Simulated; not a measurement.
# The 1T-SnS2 bilayer (AA) under a gate, part 3 of 3

Wanted: Fermi level and gate voltage of the 1T-SnS2 bilayer (AA) as it is charged.

Plane-wave DFT, PBE-D3(BJ), built-in PAW (set soft_1); PAW set soft_1 (the session's first sound run).

So far. Step 6 (Gated layer, added electrons 6×10¹³ per cm²): Against the uncharged case this takes +5.21 V.

### 7. Gated layer, added electrons 10×10¹³ per cm²

The input, input.yaml:

```yaml
crystal:
  lattice:
    - [3.6673459296, 0.0, 0.0]
    - [-1.8336729648, 3.1760147395, 0.0]
    - [0.0, 0.0, 45.3772751043]
  atoms:
    - { symbol: S, position: [0.6666666667, 0.3333333333, 0.4032855644] }
    - { symbol: Sn, position: [0.0, 0.0, 0.4359573573] }
    - { symbol: S, position: [0.3333333333, 0.6666666667, 0.4685757128] }
    - { symbol: S, position: [0.6666666667, 0.3333333333, 0.5314242872] }
    - { symbol: Sn, position: [0.0, 0.0, 0.5640426427] }
    - { symbol: S, position: [0.3333333333, 0.6666666667, 0.5967144356] }
  periodic: [true, true, false]
  symmetry: { detect: true }
total_charge: -0.116475
kpoints:
  mp_grid: { grid: [48, 48, 1] }
  band_path:
    path: [[0, 0, 0], [0.5, 0, 0], [0.33333333, 0.33333333, 0], [0, 0, 0]]
    npoints: 16
hamiltonian:
  xc: pbe
  dispersion: d3bj
  pseudopotentials: { kind: paw, paw: { folder: soft_1 } }
scf:
  occupations: { method: fermi_dirac, width: 0.02585 }
  convergence: { dr2_threshold: 1.0e-10 }
output:
  forces: true
  eigenvalues: true
  write_potential: true
  write_density: true
  volumetric_format: npy
external_charges:
  - { charge: 0, barrier: 10, axis: 3, height: 30.577, sigma: 0.25 }
  - { charge: 0.116475, axis: 3, height: 32.077, sigma: 0.5 }
```

The run is started by

```bash
$ dft run input.yaml --threads 4 --pin off --max-ram 16384MiB --backend cpu --events-out ev --progress --plain --runs-dir out
```

Numbers of over 12 decimals in the logs are rounded to 6 here.

The program printed:

```text
[...]
Crystal: 6 atoms, lattice volume = 528.534 Å³
Basis set: ecut = 420 eV, 10279 PW (Γ), exchange–correlation on 50×50×640 points (8 copies of the dense FFT grid, shifted against one another)
Bands: 33, of which v1, the nominal top of the filled ones, is band 26 counted from 1 (25 counted from 0)
Symmetry: 6 space group operations
k-points: 217 of 2304 (time reversal used)
[...]
--- Band table (eV; the first three rows and the last of 217) ---
  k-point 0: bands = [... 22 lower, -3.4005, -3.4005, -3.1849, -3.1849, -1.0628, -0.3340, 0.5532, 0.7592, ... 3 higher]
  k-point 1: bands = [... 22 lower, -3.4190, -3.3945, -3.2026, -3.1771, -1.0325, -0.3207, 0.5823, 0.7890, ... 3 higher]
  k-point 2: bands = [... 22 lower, -3.4522, -3.3790, -3.2567, -3.1580, -0.9481, -0.2847, 0.6655, 0.8742, ... 3 higher]
  k-point 216: bands = [... 22 lower, -4.2482, -4.1787, -3.5934, -3.5359, -0.8782, -0.2723, 2.4542, 2.5548, ... 3 higher]
[key lines of the parts left out:]
SCF converged after 13 iterations
Free energy (F): -15660.912860 eV
Fermi energy:    -1.561333 eV
```

Wall time 2 min (4 threads of Intel Xeon Platinum 8375C at 2.90GHz (Ice Lake), shared host); peak memory 2.7 GiB; 7.8 min of CPU time.

Running mean over a fixed 2.7 Å (it still follows the layers) of the planar mean; beyond a gate it holds the 10 eV model barrier. The electron's electrostatic potential energy less the Fermi level by z:

z (Å), electron's electrostatic potential energy less the Fermi level (eV) and a bar from the least value:
```
        4       5.26 ########################
        5       5.26 ########################
        6       5.26 ########################
        7       5.26 ########################
        8       5.26 ########################
        9       5.26 ########################
       10       5.26 ########################
       11       5.26 ########################
       12       5.26 ########################
       13       5.26 ########################
       14       5.26 ########################
       15       5.25 ########################
       16       5.02 #######################
       17       2.22 ##################
       18      -2.18 #########
       19      -6.04 #
       20      -6.67 
       21      -4.58 ####
       22      -0.73 ############
       23      -0.02 #############
       24      -3.20 #######
       25      -6.58 
       26      -6.79 
       27      -4.17 #####
       28      -0.36 #############
       29       2.50 ##################
       30       4.41 ######################
       31       6.47 ##########################
       32       8.37 ##############################
       33       8.00 #############################
       34       7.86 #############################
       35       7.86 #############################
       36       7.86 #############################
       37       7.86 #############################
       38       7.86 #############################
       39       7.86 #############################
       40       7.86 #############################
       41       7.86 #############################
```

Against the uncharged case this takes +8.08 V.

### 8. Gated layer, added electrons -1×10¹³ per cm²

input.yaml, as its differences from that of step 7:

```diff
@@ -14,3 +14,3 @@
   symmetry: { detect: true }
-total_charge: -0.116475
+total_charge: 0.011648
 kpoints:
@@ -35,2 +35,2 @@
   - { charge: 0, barrier: 10, axis: 3, height: 30.577, sigma: 0.25 }
-  - { charge: 0.116475, axis: 3, height: 32.077, sigma: 0.5 }
+  - { charge: -0.011648, axis: 3, height: 32.077, sigma: 0.5 }
```

The program printed:

```text
[...]
Crystal: 6 atoms, lattice volume = 528.534 Å³
Basis set: ecut = 420 eV, 10279 PW (Γ), exchange–correlation on 50×50×640 points (8 copies of the dense FFT grid, shifted against one another)
Bands: 32, of which v1, the nominal top of the filled ones, is band 26 counted from 1 (25 counted from 0)
Symmetry: 6 space group operations
k-points: 217 of 2304 (time reversal used)
[...]
--- Band table (eV; the first three rows and the last of 217) ---
  k-point 0: bands = [... 22 lower, -7.2933, -7.2933, -7.2011, -7.2011, -4.9083, -4.2575, -3.3271, -3.2608, ... 2 higher]
  k-point 1: bands = [... 22 lower, -7.3115, -7.2860, -7.2182, -7.1931, -4.8784, -4.2460, -3.2978, -3.2309, ... 2 higher]
  k-point 2: bands = [... 22 lower, -7.3570, -7.2685, -7.2684, -7.1733, -4.7952, -4.2151, -3.2139, -3.1455, ... 2 higher]
  k-point 216: bands = [... 22 lower, -8.0957, -8.0921, -7.5123, -7.4989, -4.7779, -4.2161, -1.3481, -1.3348, ... 2 higher]
[key lines of the parts left out:]
SCF converged after 13 iterations
Free energy (F): -15660.628559 eV
Fermi energy:    -7.037810 eV
```

It took 2 min on 4 threads; peak memory 2.7 GiB.

Against the uncharged case this takes -1.49 V.

### 9. Gated layer, added electrons -3×10¹³ per cm²

input.yaml, as its differences from that of step 8:

```diff
@@ -14,3 +14,3 @@
   symmetry: { detect: true }
-total_charge: 0.011648
+total_charge: 0.034943
 kpoints:
@@ -35,2 +35,2 @@
   - { charge: 0, barrier: 10, axis: 3, height: 30.577, sigma: 0.25 }
-  - { charge: -0.011648, axis: 3, height: 32.077, sigma: 0.5 }
+  - { charge: -0.034943, axis: 3, height: 32.077, sigma: 0.5 }
```

The program printed:

```text
[...]
Crystal: 6 atoms, lattice volume = 528.534 Å³
Basis set: ecut = 420 eV, 10279 PW (Γ), exchange–correlation on 50×50×640 points (8 copies of the dense FFT grid, shifted against one another)
Bands: 32, of which v1, the nominal top of the filled ones, is band 26 counted from 1 (25 counted from 0)
Symmetry: 6 space group operations
k-points: 217 of 2304 (time reversal used)
[...]
--- Band table (eV; the first three rows and the last of 217) ---
  k-point 0: bands = [... 22 lower, -8.0560, -8.0560, -7.9229, -7.9229, -5.6467, -4.9900, -4.0955, -3.9761, ... 2 higher]
  k-point 1: bands = [... 22 lower, -8.0740, -8.0488, -7.9403, -7.9152, -5.6172, -4.9785, -4.0662, -3.9463, ... 2 higher]
  k-point 2: bands = [... 22 lower, -8.1110, -8.0312, -7.9917, -7.8961, -5.5349, -4.9475, -3.9821, -3.8612, ... 2 higher]
  k-point 216: bands = [... 22 lower, -8.8407, -8.8306, -8.2553, -8.2201, -5.5220, -4.9490, -2.0942, -2.0643, ... 2 higher]
[key lines of the parts left out:]
SCF converged after 13 iterations
Free energy (F): -15660.439985 eV
Fermi energy:    -7.798220 eV
```

Elapsed: 2.1 min, on 4 threads; peak memory 2.7 GiB; 8.1 min of CPU time.

Against the uncharged case this takes -3.02 V.

### 10. Gated layer, added electrons -6×10¹³ per cm²

input.yaml, as its differences from that of step 9:

```diff
@@ -14,3 +14,3 @@
   symmetry: { detect: true }
-total_charge: 0.034943
+total_charge: 0.069885
 kpoints:
@@ -30,2 +30,3 @@
   eigenvalues: true
+  dos: { projected: true, e_range: [-3, 3], de: 0.01 }
   write_potential: true
@@ -33,4 +34,5 @@
   volumetric_format: npy
+  elf: true
 external_charges:
   - { charge: 0, barrier: 10, axis: 3, height: 30.577, sigma: 0.25 }
-  - { charge: -0.034943, axis: 3, height: 32.077, sigma: 0.5 }
+  - { charge: -0.069885, axis: 3, height: 32.077, sigma: 0.5 }
```

The program printed:

```text
[...]
Crystal: 6 atoms, lattice volume = 528.534 Å³
Basis set: ecut = 420 eV, 10279 PW (Γ), exchange–correlation on 50×50×640 points (8 copies of the dense FFT grid, shifted against one another)
Bands: 32, of which v1, the nominal top of the filled ones, is band 26 counted from 1 (25 counted from 0)
Symmetry: 6 space group operations
k-points: 217 of 2304 (time reversal used)
[...]
--- Band table (eV; the first three rows and the last of 217) ---
  k-point 0: bands = [... 22 lower, -9.2007, -9.2007, -9.0206, -9.0206, -6.7649, -6.0972, -5.2438, -5.0701, ... 2 higher]
  k-point 1: bands = [... 22 lower, -9.2183, -9.1937, -9.0384, -9.0133, -6.7360, -6.0857, -5.2144, -5.0404, ... 2 higher]
  k-point 2: bands = [... 22 lower, -9.2309, -9.1764, -9.0912, -8.9951, -6.6553, -6.0547, -5.1303, -4.9554, ... 2 higher]
  k-point 216: bands = [... 22 lower, -9.9672, -9.9493, -9.3757, -9.3097, -6.6476, -6.0561, -3.2206, -3.1737, ... 2 higher]
[key lines of the parts left out:]
SCF converged after 13 iterations
Free energy (F): -15660.095118 eV
Fermi energy:    -8.924764 eV
```

The job ended after 2 min (4 threads; peak memory 2.7 GiB).

Against the uncharged case this takes -5.30 V.

### 11. Gated layer, added electrons -10×10¹³ per cm²

input.yaml, as its differences from that of step 10:

```diff
@@ -14,3 +14,3 @@
   symmetry: { detect: true }
-total_charge: 0.069885
+total_charge: 0.116475
 kpoints:
@@ -37,2 +37,2 @@
   - { charge: 0, barrier: 10, axis: 3, height: 30.577, sigma: 0.25 }
-  - { charge: -0.069885, axis: 3, height: 32.077, sigma: 0.5 }
+  - { charge: -0.116475, axis: 3, height: 32.077, sigma: 0.5 }
```

The program printed:

```text
[...]
Crystal: 6 atoms, lattice volume = 528.534 Å³
Basis set: ecut = 420 eV, 10279 PW (Γ), exchange–correlation on 50×50×640 points (8 copies of the dense FFT grid, shifted against one another)
Bands: 32, of which v1, the nominal top of the filled ones, is band 26 counted from 1 (25 counted from 0)
Symmetry: 6 space group operations
k-points: 217 of 2304 (time reversal used)
[...]
k-point 0: bands = [... 22 lower, -10.7352, -10.7352, -10.5015, -10.5015, -8.2726, -7.5871, -6.7811, -6.5490, ... 2 higher]
  k-point 1: bands = [... 22 lower, -10.7400, -10.7284, -10.5198, -10.4947, -8.2443, -7.5755, -6.7517, -6.5193, ... 2 higher]
  k-point 2: bands = [... 22 lower, -10.7185, -10.7114, -10.5742, -10.4778, -8.1655, -7.5444, -6.6675, -6.4346, ... 2 higher]
  k-point 216: bands = [... 22 lower, -11.4832, -11.4583, -10.8809, -10.7731, -8.1636, -7.5451, -4.7368, -4.6732, ... 2 higher]
[key lines of the parts left out:]
SCF converged after 15 iterations
Free energy (F): -15659.519686 eV
Fermi energy:    -10.430651 eV
```

The job ended after 2.2 min (4 threads; peak memory 2.7 GiB).

Against the uncharged case this takes -8.34 V.

### 12. The series together

This step: plane-wave DFT, PBE-D3(BJ), built-in PAW (set soft_1); charging by gates; PAW set soft_1.

The potential behind each gate is read from every run and counted from the uncharged case.

Voltage on the gate against the layer's Fermi level, from the uncharged case. Gate voltage against added electrons:

```tsv
added electrons (10¹³ per cm²)	gate voltage (V)
-10.00	-8.34
-6.00	-5.30
-3.00	-3.02
-1.00	-1.49
0.00	0
1.00	1.49
3.00	3.00
6.00	5.21
10.00	8.08
```

Charge step over voltage step between neighbouring densities. Total capacitance against added electrons:

```tsv
added electrons (10¹³ per cm²)	total capacitance (µF/cm²)
-8.00	2.10
-4.50	2.11
-2.00	2.09
-0.50	1.08
0.50	1.08
2.00	2.11
4.50	2.18
8.00	2.24
```

Work function of the face away from the gate. The work function of the far face by added electrons:

```tsv
added electrons (1e13 /cm²)	work function of the far face (eV)
-10.00	6.58
-6.00	6.61
-3.00	6.64
-1.00	6.65
0.00	5.96
1.00	5.26
3.00	5.27
6.00	5.27
10.00	5.26
```

By hand: 10¹³ electrons per cm² are 0.001 e/Å², which by Gauss's law end a field of 0.181 V/Å. At 10×10¹³ holes per cm² the field towards a gate is 1.810 V/Å, which over the 5 Å from the outer atoms would drop 9.05 V; the run needs 8.34 V.

### 13. A changed input

This step: plane-wave DFT, PBE-D3(BJ), built-in PAW (set soft_1).

A run with a changed input: it repeats the earlier run at 1 × 10¹³ added electrons per cm² with kpoints.mp_grid.grid from [48, 48, 1] to [24, 24, 1] and basis.ecutrho_ratio to 12.

input.yaml, as its differences from that of step 11:

```diff
@@ -14,5 +14,5 @@
   symmetry: { detect: true }
-total_charge: 0.116475
+total_charge: -0.011648
 kpoints:
-  mp_grid: { grid: [48, 48, 1] }
+  mp_grid: { grid: [24, 24, 1] }
   band_path:
@@ -30,3 +30,2 @@
   eigenvalues: true
-  dos: { projected: true, e_range: [-3, 3], de: 0.01 }
   write_potential: true
@@ -34,5 +33,6 @@
   volumetric_format: npy
-  elf: true
 external_charges:
   - { charge: 0, barrier: 10, axis: 3, height: 30.577, sigma: 0.25 }
-  - { charge: -0.116475, axis: 3, height: 32.077, sigma: 0.5 }
+  - { charge: 0.011648, axis: 3, height: 32.077, sigma: 0.5 }
+basis:
+  ecutrho_ratio: 12
```

The program printed:

```text
[...]
Crystal: 6 atoms, lattice volume = 528.534 Å³
Basis set: ecut = 420 eV, 10279 PW (Γ), exchange–correlation on 90×90×1080 points (8 copies of the dense FFT grid, shifted against one another)
Bands: 33, of which v1, the nominal top of the filled ones, is band 26 counted from 1 (25 counted from 0)
Symmetry: 6 space group operations
k-points: 61 of 576 (time reversal used)
[...]
SCF iter   1: F=—  HF=-15661.787387 eV  |F-HF|=—  |Δ(HF+E_count)|=         —  Δρ=2.05e-2  dr2=3.54e0  ethr=3.10e-3  ⟨swp⟩=22.2  Hψ=20131  notcnv=0
[...]
SCF iter  13: F=-15660.766934 eV  HF=-15660.766934 eV  |F-HF|=2.76e-10  |Δ(HF+E_count)|=  5.68e-10  Δρ=5.64e-8  dr2=1.89e-11  ethr=1.00e-12  ⟨swp⟩=28.7  Hψ=20523  notcnv=0
SCF 1 converged in 13 iterations: F = -15660.766934 eV  dr2 = 1.89e-11
[...]
SCF converged after 13 iterations
Free energy (F): -15660.766934 eV
[...]
Internal energy: -15660.766213 eV  (E = F + TS)
E sigma→0 (E₀):  -15660.766574 eV
Entropy (-TS):   -0.000721 eV (-0.120 meV/atom)
Fermi energy:    -4.857730 eV
[...]
--- Forces (eV/Å), atoms and charges each counted from 1 ---
  atom   1  S      0.00000000    -0.00000000    -0.00047269
  atom   2  Sn     0.00000000     0.00000000    -0.00902100
  atom   3  S      0.00000000     0.00000000     0.00750980
  atom   4  S      0.00000000    -0.00000000     0.01300444
  atom   5  Sn     0.00000000    -0.00000000    -0.04151812
  atom   6  S      0.00000000     0.00000000     0.02658573
  external charge   1     0.00000000     0.00000000     0.00496558
  external charge   2     0.00000000     0.00000000    -0.00105368
  max |Σ_I F_I| component, the external charges' with the atoms': 4.35e-8 eV/Å
--- Band table (eV; the first three rows and the last of 61) ---
  k-point 0: bands = [... 22 lower, -6.5591, -6.5591, -6.4638, -6.4638, -4.1821, -3.5283, -2.5910, -2.5255, ... 3 higher]
  k-point 1: bands = [... 22 lower, -6.6227, -6.5340, -6.5318, -6.4361, -4.0681, -3.4853, -2.4779, -2.4101, ... 3 higher]
  k-point 2: bands = [... 22 lower, -6.7755, -6.5911, -6.4970, -6.3902, -3.8081, -3.4052, -2.1984, -2.1246, ... 3 higher]
  k-point 60: bands = [... 22 lower, -7.3673, -7.3624, -6.7819, -6.7694, -4.0458, -3.4852, -0.6227, -0.6084, ... 3 higher]
```

Run time: 41 s. Hardware: 4 threads; peak memory 2.1 GiB.

```tsv
quantity	this run	earlier run	difference
potential beyond the upper barrier and gate, less the barrier, from the Fermi level (eV)	4.452	4.452	-1.0e-4
```

Nothing in the table moves by 0.01 in its unit.

The change did no harm here.

### 14. Varying the input

Another changed input: it repeats the earlier run at 1 × 10¹³ added electrons per cm² with scf.eigensolver.kind to davidson and basis.precision to f64.

input.yaml, as its differences from that of step 13:

```diff
@@ -16,3 +16,3 @@
 kpoints:
-  mp_grid: { grid: [24, 24, 1] }
+  mp_grid: { grid: [48, 48, 1] }
   band_path:
@@ -27,2 +27,3 @@
   convergence: { dr2_threshold: 1.0e-10 }
+  eigensolver: { kind: davidson }
 output:
@@ -37,2 +38,2 @@
 basis:
-  ecutrho_ratio: 12
+  precision: f64
```

The program printed:

```text
[...]
Crystal: 6 atoms, lattice volume = 528.534 Å³
Basis set: ecut = 420 eV, 10279 PW (Γ), exchange–correlation on 50×50×640 points (8 copies of the dense FFT grid, shifted against one another)
Bands: 33, of which v1, the nominal top of the filled ones, is band 26 counted from 1 (25 counted from 0)
Symmetry: 6 space group operations
k-points: 217 of 2304 (time reversal used)
[...]
SCF iter  13: F=-15660.766925 eV  HF=-15660.766925 eV  |F-HF|=1.29e-10  |Δ(HF+E_count)|=  4.18e-11  Δρ=5.57e-8  dr2=2.04e-11  ethr=1.70e-12  ⟨swp⟩=3.1  Hψ=16399  notcnv=0  defer=19
SCF 1 converged in 13 iterations: F = -15660.766925 eV  dr2 = 2.04e-11
  Residual-converged pass: ⟨swp⟩=10.5  Hψ=45820  notcnv=0  max |occ|·‖R‖ = 9.9e-9 eV (tolerance 1.0e-8 eV)  dr2=2.17e-11  dr2_onsite=2.57e-12  max |Δocc| = 4.9e-9
[...]
SCF converged after 13 iterations
Free energy (F): -15660.766925 eV
[...]
Internal energy: -15660.766169 eV  (E = F + TS)
E sigma→0 (E₀):  -15660.766547 eV
Entropy (-TS):   -0.000756 eV (-0.126 meV/atom)
Fermi energy:    -4.857798 eV
[...]
--- Forces (eV/Å), atoms and charges each counted from 1 ---
  atom   1  S      0.00000000    -0.00000000    -0.00047992
  atom   2  Sn     0.00000000     0.00000000    -0.00900001
  atom   3  S      0.00000000     0.00000000     0.00749295
  atom   4  S      0.00000000    -0.00000000     0.01299349
  atom   5  Sn     0.00000000    -0.00000000    -0.04150901
  atom   6  S     -0.00000000     0.00000000     0.02659095
  external charge   1     0.00000000     0.00000000     0.00496558
  external charge   2     0.00000000     0.00000000    -0.00105368
  max |Σ_I F_I| component, the external charges' with the atoms': 3.48e-7 eV/Å
--- Band table (eV; the first three rows and the last of 217) ---
  k-point 0: bands = [... 22 lower, -6.5590, -6.5590, -6.4639, -6.4639, -4.1821, -3.5283, -2.5910, -2.5255, ... 3 higher]
  k-point 1: bands = [... 22 lower, -6.5770, -6.5517, -6.4811, -6.4559, -4.1520, -3.5167, -2.5617, -2.4956, ... 3 higher]
  k-point 2: bands = [... 22 lower, -6.6227, -6.5339, -6.5318, -6.4361, -4.0681, -3.4853, -2.4779, -2.4101, ... 3 higher]
  k-point 216: bands = [... 22 lower, -7.3673, -7.3624, -6.7819, -6.7694, -4.0458, -3.4853, -0.6227, -0.6084, ... 3 higher]
```

The job ended after 2.5 min (4 threads; peak memory 2 GiB).

This step gave:

```yaml
energy_at_zero_smearing: -15660.7665 eV
potential_beyond_the_upper_barrier_and_gate_less_the_barrier_from_the_fermi_level: 4.452 eV
```

Electronic bands along the path, in eV, zero at the Fermi level:

```tsv
point	band 23	band 24	band 25	band 26	band 27	band 28	band 29	band 30
Γ	-1.70	-1.70	-1.61	-1.61	0.68	1.33	2.27	2.33
halfway	-2.41	-1.72	-1.72	-1.55	0.87	1.20	3.30	3.55
M	-2.22	-2.01	-1.93	-1.72	0.00	0.17	3.14	3.27
halfway	-2.47	-2.31	-2.04	-1.82	0.72	0.86	4.02	4.24
K	-2.51	-2.50	-1.92	-1.91	0.81	1.37	4.24	4.25
halfway	-2.47	-2.32	-1.98	-1.56	1.29	1.35	3.97	4.09
Γ	-1.70	-1.70	-1.61	-1.61	0.68	1.33	2.27	2.33
```

```tsv
quantity	this run	earlier run	difference
potential beyond the upper barrier and gate, less the barrier, from the Fermi level (eV)	4.452	4.452	0
```

Nothing in the table moves by 0.01 in its unit.

### 15. Outcome

```
gap with uncharged gates                    : 1.52 eV
gate voltage at 10×10¹³ holes per cm²       : -8.34 V
gate voltage at 10×10¹³ electrons per cm²   : +8.08 V
total capacitance near 8×10¹³ holes per cm² : 2.10 µF/cm²
```

Putting 10×10¹³ holes per cm² on the layer takes -8.34 V on the gate; how far the Fermi level moves against the bands is taken for single layers without spin and with an even electron count alone. Between the first holes and the first electrons the voltage runs over 2.98 V: the drop across the plates for that charge, plus the way of the Fermi level through the region of the 1.52 eV gap. The zero of the voltage lies where the smearing puts the uncharged Fermi level. Plates 5 Å apart would give 1.77 µF/cm² in vacuum; the computed total runs from 1.1 to 2.24 µF/cm². A value over that of the plates means that the screening charge has its centre outside the outer atoms; a low density of states works the other way. Few carriers sample few k-points, so the slopes at the lowest densities depend on the mesh and on the temperature. The gates are charged sheets behind model barriers, not atoms. Spin-orbit coupling is left out, which matters for the bands of elements this heavy.

[Logs are printed without paths, hosts, clocks, repeated set-up lines and the standing remarks that a program may print on its own settings, such as how far it seeks lower states.]

[Hosts, paths, dates, database ids (printed as entryN), source tags and the programs' standing remarks are cut or masked in the printed files.]

[Maps of the electrostatic potential energy from the program leave out the sawtooth potential of an applied field or a dipole correction, so their vacuum need not be flat; planar profiles and work functions include it.]
